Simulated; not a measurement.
# Tb (P6_3/mmc): electron–phonon coupling and resistivity, part 2 of 3

Wanted: the electron–phonon coupling λ, α²F(ω) and the phonon-limited resistivity of Tb (P6_3/mmc), on meshes from cheap to dear.

DFT PBE, scalar-relativistic, plane waves, norm-conserving pseudopotentials, 4f of the trivalent lanthanide in the core.

So far. Step 2 (Relaxation): The largest force is now 6.7e-4 eV/Å and the largest stress component 0.014 GPa. Step 3 (Relaxing tightly for phonons): The largest force is now 3.3e-4 eV/Å and the largest stress component 0.0050 GPa, small enough for phonons. The relaxed cell has a = 3.561, c = 17.293 Å (conventional setting).

## (4) Coupling and resistivity: q 2×2×1, k 6×6×1, scattering 8×8×8

The cheapest meshes give a first estimate and the cost of a run.

The input, input.yaml:

```yaml
crystal:
  lattice:
    - [3.561198384, 0.0, 0.0]
    - [-1.780599192, 3.0840882685, 0.0]
    - [0.0, 0.0, 17.2931686158]
  atoms:
    - { symbol: Tb, position: [0.6666666667, 0.3333333333, 0.9161996412] }
    - { symbol: Tb, position: [0.0, 0.0, 0.25] }
    - { symbol: Tb, position: [0.6666666667, 0.3333333333, 0.5838003588] }
    - { symbol: Tb, position: [0.3333333333, 0.6666666667, 0.4161996412] }
    - { symbol: Tb, position: [0.0, 0.0, 0.75] }
    - { symbol: Tb, position: [0.3333333333, 0.6666666667, 0.0838003588] }
kpoints:
  mp_grid: { grid: [6, 6, 1] }
hamiltonian:
  xc: pbe
  pseudopotentials:
    kind: nc
    paw: { Tb: "pseudopotentials/pbe/nc/lanthanide_3plus/Tb.nc.paw" }
scf:
  occupations: { method: methfessel_paxton, width: 0.2 }
output:
  eigenvalues: true
phonons:
  method: dfpt
  qmesh: [2, 2, 1]
  temperatures: { t_max: 1000, t_step: 50 }
  qpath:
    path:
      - [[0.0, 0.0, 0.0], [0.5, 0.0, 0.0], [0.33333333, 0.33333333, 0.0], [0.0, 0.0, 0.0], [0.0, 0.0, 0.5], [0.5, 0.0, 0.5], [0.33333333, 0.33333333, 0.5], [0.0, 0.0, 0.5]]
      - [[0.5, 0.0, 0.5], [0.5, 0.0, 0.0]]
      - [[0.33333333, 0.33333333, 0.5], [0.33333333, 0.33333333, 0.0]]
    npoints: 10
  electrical_resistivity:
    mesh: [8, 8, 8]
    temperatures: [20.0, 50.0, 80.0, 100.0, 150.0, 200.0, 273.0, 300.0, 400.0, 500.0, 600.0, 800.0]
  superconductivity: { mesh: [8, 8, 8], eliashberg_equations: false }
  electron_occupations: "off"
```

The run is started by

```
> dft run input.yaml --threads 8 --pin off --max-ram 20480MiB --backend cpu --events-out ev --progress --plain --runs-dir out
```

Numbers of over 12 decimals in the logs are rounded to 6 here.

The log of the run:

```text
Warning: phonons: the dynamical matrix that this run interpolates holds no multipole term above the dipole-dipole one, and a site of this crystal is no centre of inversion, so its interpolated transverse optical and acoustic branches and sound speeds can stay off near Gamma, and the density of states and the thermodynamics with them. What a run solves at a wave vector of phonons.qpoints, Gamma apart, where the deck admits one, is free of this, and under fd what a larger phonons.supercell samples
[...]
Crystal: 6 atoms, lattice volume = 189.932 Å³
Basis set: ecut = 680.284656 eV, 7639 PW (Γ), exchange–correlation on 64×64×300 points (8 copies of the dense FFT grid, shifted against one another)
Bands: 40, of which v1, the nominal top of the filled ones, is band 33 counted from 1 (32 counted from 0)
Symmetry: 24 space group operations
k-points: 7 of 36
[...]
SCF iter   1: F=—  HF=-6962.787085 eV  |F-HF|=—  |Δ(HF+E_count)|=         —  Δρ=1.04e-2  dr2=3.12e-1  ethr=3.10e-3  ⟨swp⟩=7.3  Hψ=2436  notcnv=0
automatic band count: the SCF goes on with 47 bands, as 40 were too few: they end inside the smearing window of the response
[...]
SCF iter   2: F=—  HF=-6962.739934 eV  |F-HF|=—  |Δ(HF+E_count)|=   4.72e-2  S|Δr|=    0.00e0  Δρ=6.77e-3  dr2=1.29e-1  ethr=4.73e-4  ⟨swp⟩=1.4  Hψ=390  notcnv=0
[...]
SCF iter   9: F=-6962.713600 eV  HF=-6962.713600 eV  |F-HF|=9.09e-13  |Δ(HF+E_count)|=  1.18e-11  S|Δr|=    0.00e0  Δρ=6.13e-8  dr2=6.72e-12  ethr=1.00e-12  ⟨swp⟩=15.4  Hψ=1987  notcnv=0
SCF 1 converged in 9 iterations: F = -6962.713600 eV  dr2 = 6.72e-12
k-points: 14 of 72
[...]
SCF iter   8: F=-6962.716425 eV  HF=-6962.716425 eV  |F-HF|=9.09e-13  |Δ(HF+E_count)|=  1.18e-11  S|Δr|=    0.00e0  Δρ=2.31e-8  dr2=1.10e-12  ethr=1.00e-12  ⟨swp⟩=4.9  Hψ=1610  notcnv=0
SCF 2 converged in 8 iterations: F = -6962.716425 eV  dr2 = 1.10e-12
phonons: the bands overlap, so this run is a metal and interpolates without the dipole-dipole term. If the crystal is really an insulator or semiconductor, its LO-TO splitting is missing
NSCF: frozen V_eff on 7 k-points
[...]
DFPT response loops at q = (0, 0, 0) (fractional): preconditioner auto → Kerker (q_TF=auto, 2.288 Å⁻¹) (partly filled bands, converged f_vac=0.000); β = 1.00, the filter's whole step (`scf.mixing.beta` (0.50) is not read by the response loops under this deck's `scf.mixing.preconditioner`; to damp them name `kerker` or `kerker_dos`, under which they read `scf.mixing.beta`, and type it under 1.00, their step now; both keys bind the ground state too); Broyden in place of MSR1
[...]
Bands: 47, of which v1, the nominal top of the filled ones, is band 33 counted from 1 (32 counted from 0)
SCF iter   1: F=—  HF=-6962.787085 eV  |F-HF|=—  |Δ(HF+E_count)|=         —  Δρ=1.04e-2  dr2=3.12e-1  ethr=3.10e-3  ⟨swp⟩=7.3  Hψ=1335  notcnv=0
[...]
SCF iter   9: F=-6962.713600 eV  HF=-6962.713600 eV  |F-HF|=9.09e-13  |Δ(HF+E_count)|=  1.27e-11  S|Δr|=    0.00e0  Δρ=6.16e-8  dr2=6.77e-12  ethr=1.00e-12  ⟨swp⟩=3.7  Hψ=831  notcnv=0
SCF 3 converged in 9 iterations: F = -6962.713600 eV  dr2 = 6.77e-12
[...]
SCF converged after 9 iterations
Stability not checked: this state was not tested for a lower state beside it, because cold or Methfessel-Paxton smearing, or corrected tetrahedra, fill the levels in a way that the test cannot read (fill_not_monotonic; see scf.lower_state_search)
Free energy (F): -6962.713600 eV
[...]
Internal energy: -6962.686095 eV  (E = F + TS)
E sigma→0 (E₀):  -6962.706724 eV
Entropy (-TS):   -0.027506 eV (-4.584 meV/atom)
Fermi energy:    10.562397 eV
Step filling:    the computed levels leave a gap of 0.0283 eV = 0.1 smearing widths at the electron count; against every level under it full and every level over it empty, smearing changes F+E_penalty+E_count by -17.089 meV and its σ→0 estimate by -10.212 meV
[...]
--- Band table (eV; the first three rows and the last of 7) ---
  k-point 0: bands = [... 29 lower, 8.3116, 11.1695, 11.2485, 11.6971, 11.7455, 11.7569, 12.1582, 12.1582, ... 10 higher]
  k-point 1: bands = [... 29 lower, 8.9630, 10.6333, 10.7891, 10.8922, 11.1954, 11.4364, 11.4459, 11.6731, ... 10 higher]
  k-point 2: bands = [... 29 lower, 9.6256, 9.9001, 10.0860, 10.0919, 10.6908, 10.8588, 11.0195, 11.5305, ... 10 higher]
  k-point 6: bands = [... 29 lower, 10.0047, 10.0231, 10.0251, 10.0251, 10.0981, 10.1824, 10.1824, 11.1832, ... 10 higher]
--- Phonons (Γ-DFPT): 4 representative perturbations + reference (Σ response iterations 18) ---
  ASR residual: 3.660e-5 → 0.000e0 eV/Å²; symmetrization residual: 7.352e-8 eV/Å²
  ASR residual per site (eV/Å²): 3.27e-5 3.66e-5 3.27e-5 3.27e-5 3.66e-5 3.27e-5
  Γ frequencies (cm⁻¹): 0.00 0.00 0.00 29.23 29.23 29.81 29.81 48.17 48.17 53.73 53.73 57.94 58.46 58.46 62.51 86.34 97.07 97.66
--- Phonons (arbitrary-q DFPT): 2 irreducible q on the 2×2×1 mesh ---
  q = [0.0000, 0.0000, 0.0000] (star 1, of the zone-centre solve; hermiticity 4.07e-8, symmetrization 7.94e-14): -0.00 0.00 0.00 29.23 29.23 29.81 29.81 48.17 48.17 53.73 53.73 57.94 58.46 58.46 62.51 86.34 97.07 97.66
  q = [0.0000, -0.5000, 0.0000] (star 3, 6 solved perturbations on 13 of 36 k-point pairs; hermiticity 1.44e-6, symmetrization 4.21e-7): 54.39 56.71 58.10 62.14 66.77 72.15 77.19 84.86 85.82 86.35 90.95 91.09 96.26 96.81 101.65 102.43 108.15 109.81
  sum rule: each row above includes the acoustic sum rule's correction from the zone centre's row sums; it moved no ω² by more than (0.25 cm⁻¹)²
  mesh force constants: q→R imaginary residual 1.29e-17; ASR residual 3.660e-5 → 0.000e0 eV/Å²; symmetrization residual 6.217e-15 eV/Å²
  interpolated dispersion: 93 rows × 18 modes
  density of states and harmonic sums: on the 20×20×4 q-mesh, interpolated from the force constants of a 2×2×1 supercell (no non-analytic term)
  largest difference from the sums on the solved wave vectors: F 1.59e-1 eV, S 2.24e-4 and C_V 6.45e-5 eV/K
  zero-point energy: 0.085127 eV/cell   skipped modes (ω ≤ 0): 3   left out of the sums: 1.04e-4 of the cell's modes: C_V's classical limit lies that fraction below 3 k_B per atom; for a crystal, a wire or a layer, F and S can be off by more, and a phonons.interpolated_qmesh denser along its periods is the remedy for the sampling
--- Electrical resistivity: potentials and phonons of a 2×2×1 supercell ---
  scattering by harmonic phonons alone, with no dipole-dipole term; scattering by other electrons, impurities, surfaces and spin disorder is left out, and so is spin–orbit coupling
  the resistivity is that of a variational response, whose dependence on the energy is improved iteratively
  at the Fermi level of each mesh (of a tensor a third of its trace):
           mesh   spin    states/(eV spin)  plasma energy (eV)         λ      λ_tr    ħω_log (meV)
          8×8×8                     4.2618              3.3213    0.5981    0.6253           8.884
          4×4×4                     3.4633              2.8462    0.5232    0.6035           9.138
  resistivity on the deck's mesh, µΩ·cm:
     T (K)       trace/3  mesh converged            xx            yy            zz    lowest order   relaxation time
     20.00     5.0949e-1              no     4.6244e-1     4.6244e-1     6.0360e-1       7.7808e-1         5.3531e-1
     50.00      7.2341e0              no      6.8307e0      6.8307e0      8.0410e0        7.8653e0          7.1086e0
     80.00      1.5298e1              no      1.4463e1      1.4463e1      1.6968e1        1.5787e1          1.4926e1
    100.00      2.0375e1              no      1.9225e1      1.9225e1      2.2674e1        2.0860e1          1.9860e1
    150.00      3.2486e1              no      3.0557e1      3.0557e1      3.6344e1        3.3102e1          3.1638e1
    200.00      4.4174e1              no      4.1545e1      4.1545e1      4.9432e1        4.4997e1          4.2999e1
    273.00      6.0845e1              no      5.7396e1      5.7396e1      6.7743e1        6.2036e1          5.9200e1
    300.00      6.6935e1              no      6.3246e1      6.3246e1      7.4314e1        6.8273e1          6.5122e1
    400.00      8.9250e1              no      8.4984e1      8.4984e1      9.7783e1        9.1190e1          8.6838e1
    500.00      1.1129e2              no      1.0689e2      1.0689e2      1.2007e2        1.1394e2          1.0833e2
    600.00      1.3315e2              no      1.2903e2      1.2903e2      1.4141e2        1.3664e2          1.2971e2
    800.00      1.7658e2              no      1.7382e2      1.7382e2      1.8211e2        1.8215e2          1.7233e2
  mean free path at 20 K (of a tensor a third of its trace): 362 nm by what each carries, 292 by the Fermi surface alone
  Hall coefficient in a weak field at 20 K (a third of the trace): -2.184e-10 m³/C (how far it moves between the two finest meshes is not known); by each state's relaxation time: -2.483e-10 m³/C; by a constant relaxation time: -1.818e-10 m³/C
[...]
the resistivity times a path that all electrons share, by the Fermi surface of the deck's mesh alone (a third of the trace): 1.469e-15 Ω·m²
  not converged in the mesh (λ; λ_tr; the resistivity at 20 K by 39.31 %; the resistivity at 50 K by 71.42 %; the resistivity at 80 K by 73.47 %; the resistivity at 100 K by 73.33 %; the resistivity at 150 K by 72.74 %; the resistivity at 200 K by 72.49 %; the resistivity at 273 K by 72.12 %; the resistivity at 300 K by 72.48 %; the resistivity at 400 K by 73.73 %; the resistivity at 500 K by 74.32 %; the resistivity [...]
  vibrations of 4 cells: unjudged by the run; compare a larger repeat
  the changes of the potential over all sites missed a rigid shift's by 0.00 % (the site terms' by 0.00 %)
  between the force constants' wavevectors the phonons are obtained by Fourier interpolation alone: phonons.electron_occupations is off
--- Superconductivity: potentials and phonons of a 2×2×1 supercell ---
  pairing by harmonic phonons, in the closed forms alone; spin fluctuations are left out, and so is spin–orbit coupling
           mesh         λ    ħω_log (meV)  μ* declared at (meV)
          8×8×8    0.5981           8.884                9.562
          4×4×4    0.5232           9.138                9.748
  λ by the species' shares of the modes' patterns: Tb 0.5981
  transition temperature on the deck's mesh (K), isotropic and anisotropic, restricted to the Fermi surface (FSR) and over the full bandwidth (FBW), and the last with the density of states resolved in a narrower window:
        μ*   McMillan   Allen–Dynes      iso. FSR      iso. FBW    aniso. FSR    aniso. FBW  narrow window
      0.08      2.860         2.943             -             -             -             -              -
      0.10      2.336         2.398             -             -             -             -              -
      0.12      1.860         1.905             -             -             -             -              -
      0.13      1.641         1.680             -             -             -             -              -
      0.14      1.436         1.468             -             -             -             -              -
      0.16      1.068         1.090             -             -             -             -              -
      0.20      0.508         0.517             -             -             -             -              -
  not judged without the Eliashberg equations: between neighbouring meshes, the two finest first, λ moves by 12.52 %
  vibrations of 4 cells: unjudged by the run; compare a larger repeat
[...]
```

The job ended after 2.6 min (8 threads of Arm Neoverse V2, shared host; peak memory 3.9 GiB).

This step gave:

```
zero-point energy                                                              : 0.08513 eV/cell
share of imaginary modes in the plain interpolation between solved wavevectors : 0
highest frequency, solved or plainly interpolated                              : 109.8 cm⁻¹
Debye temperature (second moment)                                              : 146 K
resistivity at 300 K                                                           : 66.94 μΩ cm, mean of the axes
coupling constant λ                                                            : 0.5981
density of states at the Fermi level                                           : 4.262 states/eV a spin and cell
log mean phonon energy ħω_log                                                  : 8.884 meV
transport coupling constant λ_tr                                               : 0.6404, 0.6404, 0.595 (xx, yy, zz)
Drude plasma energy                                                            : 3.423, 3.423, 3.108 eV (xx, yy, zz)
resistivity times mean free path                                               : 14.37, 14.37, 15.31 × 10⁻¹⁶ Ω m² (xx, yy, zz)
second-moment phonon energy ħω₂                                                : 9.562 meV
```

The Eliashberg function α²F has structure finer than the step of the table below, so its rows give means over 0.5 meV, whole bins alone (the curve runs from 0.053 to 13.6 meV). Peaks (meV: height): α²F 9.41: 0.569, 11.22: 0.700, 12.18: 0.822, 12.92: 0.367; α²F tr 7.18: 0.415, 8.99: 0.566, 9.41: 0.638, 11.22: 0.808, 12.18: 0.820, 12.92: 0.419.

The Eliashberg function α²F by phonon energy; means over each step:

| phonon energy (meV) | α²F | α²F tr |
| --- | --- | --- |
| 0.5 | 5.9e-6 | 0 |
| 1.0 | 2.1e-4 | 9.6e-5 |
| 1.5 | 7.6e-4 | 3.8e-4 |
| 2.0 | 0.00208 | 0.00115 |
| 2.5 | 0.00463 | 0.00283 |
| 3.0 | 0.00858 | 0.00570 |
| 3.5 | 0.0146 | 0.0103 |
| 4.0 | 0.0240 | 0.0175 |
| 4.5 | 0.0352 | 0.0267 |
| 5.0 | 0.0490 | 0.0401 |
| 5.5 | 0.0648 | 0.0572 |
| 6.0 | 0.0945 | 0.0902 |
| 6.5 | 0.157 | 0.165 |
| 7.0 | 0.278 | 0.318 |
| 7.5 | 0.313 | 0.335 |
| 8.0 | 0.287 | 0.282 |
| 8.5 | 0.313 | 0.313 |
| 9.0 | 0.433 | 0.480 |
| 9.5 | 0.426 | 0.462 |
| 10.0 | 0.329 | 0.335 |
| 10.5 | 0.434 | 0.452 |
| 11.0 | 0.589 | 0.671 |
| 11.5 | 0.384 | 0.433 |
| 12.0 | 0.626 | 0.663 |
| 12.5 | 0.343 | 0.336 |
| 13.0 | 0.269 | 0.302 |

Resistivity, by row:

| T (K) | ρ_xx (μΩ cm) | ρ_yy | ρ_zz | ρ by Ziman's lowest order, mean | ρ by relaxation times, mean | within 2 % of the coarser mesh |
| --- | --- | --- | --- | --- | --- | --- |
| 20 | 0.4624 | 0.4624 | 0.6036 | 0.7781 | 0.5353 | no |
| 50 | 6.831 | 6.831 | 8.041 | 7.865 | 7.109 | no |
| 80 | 14.46 | 14.46 | 16.97 | 15.79 | 14.93 | no |
| 100 | 19.23 | 19.23 | 22.67 | 20.86 | 19.86 | no |
| 150 | 30.56 | 30.56 | 36.34 | 33.1 | 31.64 | no |
| 200 | 41.54 | 41.54 | 49.43 | 45 | 43 | no |
| 273 | 57.4 | 57.4 | 67.74 | 62.04 | 59.2 | no |
| 300 | 63.25 | 63.25 | 74.31 | 68.27 | 65.12 | no |
| 400 | 84.98 | 84.98 | 97.78 | 91.19 | 86.84 | no |
| 500 | 106.9 | 106.9 | 120.1 | 113.9 | 108.3 | no |
| 600 | 129 | 129 | 141.4 | 136.6 | 129.7 | no |
| 800 | 173.8 | 173.8 | 182.1 | 182.1 | 172.3 | no |

By its own test the run is not converged in the mesh. λ = 0.598 and 66.9 μΩ cm at 300 K. The run's own test puts 72 % between its two finest meshes on the component of the resistivity at 300 K that moves most, so it is not converged. By the run's own test λ moves by 13 % between its two finest scattering meshes.

[end of part 2 of 3]

[Logs are printed without paths, hosts, clocks, repeated set-up lines and the standing remarks that a program may print on its own settings, such as how far it seeks lower states.]

[Hosts, paths, dates, database ids (printed as entryN), source tags and the programs' standing remarks are cut or masked in the printed files.]
